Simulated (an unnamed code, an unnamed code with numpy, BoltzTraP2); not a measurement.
# Cu3TeF (invented, antiperovskite type): band edges, effective masses and transport, part 2 of 3

Aim: where do the bands of Cu3TeF (invented, antiperovskite type) have their extrema, how heavy are electrons and holes, and what Seebeck coefficient follows?

unnamed code; DFT PBEsol, scalar-relativistic, plane waves, PAW.

So far, gap on the ground-state mesh (eV): step 3 (relaxation, smearing width 0.1 eV) 2.02; step 7 (curvature at the band edges) 2.02.

### 8. Transport from the interpolated bands

Boltzmann transport with one relaxation time: doping only moves the chemical potential, and τ drops out of the Seebeck and Hall coefficients.

This step: DFT PBEsol, scalar-relativistic, plane waves, PAW (unnamed code with numpy post-processing).

Numbers from this step:

```yaml
hole_density_of_states_mass_at_300_k: 13.3 m_e, all valleys
electron_density_of_states_mass_at_300_k: 2.6 m_e, all valleys; rough where light
gap_used: 2.021 eV
```

Rigid bands, constant relaxation time; rows that the mesh does not resolve are left out; x, y and z agree. Transport, by row, the first 40 of 48 rows:

```
T (K)  doping (cm^-3, + holes)  mu - E_VBM (eV)  S x (uV/K)  sigma/tau x (1/(Ω m s))  kappa_e/tau x (W/(m K s))  S² sigma/tau x (W/(m K² s))  R_H, B along z (cm³/C)  Lorenz number (1e-8 V²/K²)  conductivity mass (m_e)  minority/majority carriers  mean S with tau ~ 1/DOS (uV/K)
  300                 -1.00e21            2.139      -121.6                  4.48e19                    3.25e14                      6.62e11                -0.00169                        2.42                     0.63                    1.40e-36                           -46.9
  300                 -3.00e20            2.072      -183.9                  1.23e19                    9.21e13                      4.16e11                -0.00995                         2.5                    0.687                    6.30e-35                          -110.6
  300                 -1.00e20            2.028      -264.9                  3.75e18                    2.77e13                      2.63e11                 -0.0359                        2.46                    0.751                    1.00e-33                          -192.5
  300                 -3.00e19            1.991      -364.5                  1.07e18                    7.87e12                      1.42e11                  -0.129                        2.45                    0.791                    1.40e-32                          -291.3
  300                 -1.00e19            1.961      -458.1                  3.50e17                    2.57e12                      7.35e10                  -0.397                        2.45                    0.805                    1.40e-31                          -384.5
  300                 -3.00e18            1.929      -561.5                  1.04e17                    7.67e11                      3.29e10                   -1.33                        2.45                     0.81                    1.60e-30                          -487.7
  300                 -1.00e18            1.901      -656.1                  3.47e16                    2.55e11                      1.49e10                   -4.01                        2.45                    0.812                    1.40e-29                          -582.2
  300                 -1.00e17            1.841      -854.5                  3.47e15                    2.55e10                       2.53e9                   -40.1                        2.45                    0.813                    1.40e-27                          -780.6
  300                  1.00e17            0.243        1027                  7.04e14                     3.45e9                       7.43e8                    56.3                        1.63                        4                    1.40e-27                           970.2
  300                  1.00e18           0.1835       828.5                  7.04e15                    3.45e10                       4.83e9                    5.62                        1.63                        4                    1.40e-29                           771.8
  300                  3.00e18           0.1551       733.9                  2.11e16                    1.03e11                      1.14e10                    1.87                        1.63                        4                    1.60e-30                           677.2
  300                  1.00e19           0.1239       630.2                  7.04e16                    3.44e11                      2.80e10                   0.562                        1.63                        4                    1.40e-31                           573.5
  300                  3.00e19           0.0954       535.7                  2.11e17                    1.03e12                      6.06e10                   0.187                        1.63                     4.01                    1.60e-32                           479.2
  300                  1.00e20           0.0638       432.5                  7.02e17                    3.44e12                      1.31e11                  0.0556                        1.63                     4.01                    1.40e-33                           376.7
  300                  3.00e20           0.0342       339.4                  2.09e18                    1.02e13                      2.41e11                  0.0181                        1.63                     4.04                    1.50e-34                           285.5
  300                  1.00e21          -0.0012       240.5                  6.84e18                    3.35e13                      3.96e11                 0.00496                        1.63                     4.12                    1.10e-35                           193.6
  600                 -1.00e21            2.106      -195.7                  4.38e19                    5.14e14                      1.68e12                -0.00112                        1.95                    0.643                    7.50e-18                          -131.8
  600                 -3.00e20            2.022      -287.2                  1.28e19                    1.59e14                      1.06e12                -0.00543                        2.07                    0.658                    1.30e-16                            -205
  600                 -1.00e20            1.958      -377.6                  4.21e18                    5.33e13                      6.00e11                 -0.0183                        2.11                    0.669                    1.30e-15                          -290.8
  600                 -3.00e19            1.893      -479.8                  1.25e18                    1.60e13                      2.88e11                 -0.0637                        2.13                    0.675                    1.50e-14                          -391.4
  600                 -1.00e19            1.836        -574                  4.17e17                    5.32e12                      1.37e11                  -0.193                        2.13                    0.676                    1.40e-13                          -485.2
  600                 -3.00e18            1.773      -677.6                  1.25e17                    1.60e12                      5.73e10                  -0.647                        2.13                    0.677                    1.60e-12                          -588.6
  600                 -1.00e18            1.716      -772.2                  4.16e16                    5.32e11                      2.48e10                   -1.94                        2.13                    0.677                    1.40e-11                          -683.2
  600                 -1.00e17            1.597      -970.6                  4.16e15                    5.32e10                       3.92e9                   -19.5                        2.13                    0.677                     1.40e-9                          -881.6
  600                  1.00e17           0.5433        1090                  5.94e14                     3.83e9                       7.05e8                    30.5                        1.07                     4.75                     1.40e-9                            1074
  600                  1.00e18           0.4242       891.4                  5.94e15                    3.83e10                       4.72e9                    3.05                        1.07                     4.75                    1.40e-11                           875.5
  600                  3.00e18           0.3674       796.7                  1.78e16                    1.15e11                      1.13e10                    1.02                        1.07                     4.75                    1.60e-12                           780.8
  600                  1.00e19           0.3051         693                  5.94e16                    3.83e11                      2.85e10                   0.305                        1.07                     4.75                    1.40e-13                           677.1
  600                  3.00e19           0.2482       598.3                  1.78e17                    1.15e12                      6.37e10                   0.101                        1.07                     4.75                    1.60e-14                           582.5
  600                  1.00e20           0.1856       494.6                  5.93e17                    3.82e12                      1.45e11                  0.0302                        1.08                     4.75                    1.40e-15                           479.1
  600                  3.00e20           0.1279         400                  1.77e18                    1.15e13                      2.84e11                 0.00983                        1.08                     4.77                    1.50e-16                           385.4
  600                  1.00e21           0.0624       296.4                  5.84e18                    3.80e13                      5.13e11                 0.00272                        1.08                     4.83                    1.30e-17                           284.7
  900                 -1.00e21            2.062      -236.4                  4.33e19                    6.60e14                      2.42e12                -8.68e-4                        1.69                    0.651                    1.80e-11                          -199.8
  900                 -3.00e20            1.953        -336                  1.29e19                    2.00e14                      1.46e12                -0.00361                        1.72                    0.654                    2.50e-10                          -283.1
  900                 -1.00e20            1.863      -429.3                  4.29e18                    6.69e13                      7.91e11                 -0.0116                        1.73                    0.657                     2.40e-9                          -371.5
  900                 -3.00e19            1.768      -532.5                  1.28e18                    2.01e13                      3.64e11                 -0.0397                        1.74                    0.658                     2.70e-8                          -472.9
  900                 -1.00e19            1.682        -627                  4.28e17                    6.70e12                      1.68e11                   -0.12                        1.74                    0.658                     2.40e-7                          -566.9
  900                 -3.00e18            1.588      -730.7                  1.28e17                    2.01e12                      6.86e10                  -0.401                        1.74                    0.658                     2.70e-6                          -670.5
  900                 -1.00e18            1.503      -825.4                  4.28e16                    6.71e11                      2.92e10                    -1.2                        1.74                    0.658                     2.40e-5                          -765.1
  900                 -1.00e17            1.325       -1023                  4.29e15                    7.51e10                       4.49e9                     -12                        1.94                    0.658                      0.0024                          -963.1
```

Mean of the diagonal. The Seebeck coefficient by p-type doping:

```
p-type doping (cm^-3)  300 K (μV/K)  600 K (μV/K)  900 K (μV/K)
               1.0e17          1027          1090          1059
               1.0e18           828           891           914
               3.0e18           734           797           820
               1.0e19           630           693           716
               3.0e19           536           598           621
               1.0e20           432           495           518
               3.0e20           339           400           423
               1.0e21           240           296           319
```

The density of states has structure finer than the step of the table below, so its rows give means over 0.1 eV, whole bins alone (the curve runs from -1.5 to 3.52 eV). Peaks (eV: height): -1.42: 74.2, -1.08: 50.2, -0.94: 42.1, -0.40: 24.7.

The density of states by energy, zero at the valence-band maximum; means over each step:

```
energy (eV)  density of states (states/eV/cell)
       -1.4                                45.8
       -1.3                                25.8
       -1.2                                20.3
       -1.1                                41.0
       -1.0                                21.8
       -0.9                                12.9
       -0.8                                3.43
       -0.7                                4.17
       -0.6                                4.12
       -0.5                                4.33
       -0.4                                19.5
       -0.3                                14.9
       -0.2                                9.69
       -0.1                                13.4
        0.0                                2.65
        0.1                                   0
        0.2                                   0
        0.3                                   0
        0.4                                   0
        0.5                                   0
        0.6                                   0
        0.7                                   0
        0.8                                   0
        0.9                                   0
        1.0                                   0
        1.1                                   0
        1.2                                   0
        1.3                                   0
        1.4                                   0
        1.5                                   0
        1.6                                   0
        1.7                                   0
        1.8                                   0
        1.9                                   0
        2.0                               0.107
        2.1                               0.943
        2.2                                3.27
        2.3                                3.76
        2.4                                2.89
        2.5                                2.56
        2.6                                2.21
        2.7                                2.07
        2.8                                2.02
        2.9                                1.94
        3.0                                2.24
        3.1                                2.09
        3.2                                2.02
        3.3                                2.23
        3.4                                2.36
```

Settings: bands on 10×10×10 points, 416 star functions (5 a point), sums on 70×70×70; no shift of the gap.

### 9. BoltzTraP2

BoltzTraP2 reads the same dense bands, as an independent check.

This step: DFT PBEsol, scalar-relativistic, plane waves, PAW; rigid bands, constant relaxation time (BoltzTraP2 26.3.1).

Started as:

```
> btp2 -vv -n 4 interpolate -m 5 -e -0.11 -E 0.11 boltztrap.boltztrap
> btp2 -vv -n 4 integrate interpolation.bt2 300:1000:300
```

The job ended after 4.2 s (4 threads of Intel Xeon Platinum 8488C (Sapphire Rapids), shared host; peak memory 0.73 GiB).

(Continued in part 3 of 3.)

[Launcher and loader lines and one remark on files are left out of these logs.]

[Logs are printed without paths, hosts, clocks, repeated set-up lines and the standing remarks that a program may print on its own settings, such as how far it seeks lower states.]

[Hosts, paths, dates, database ids (printed as entryN), source tags and the programs' standing remarks are cut or masked in the printed files.]
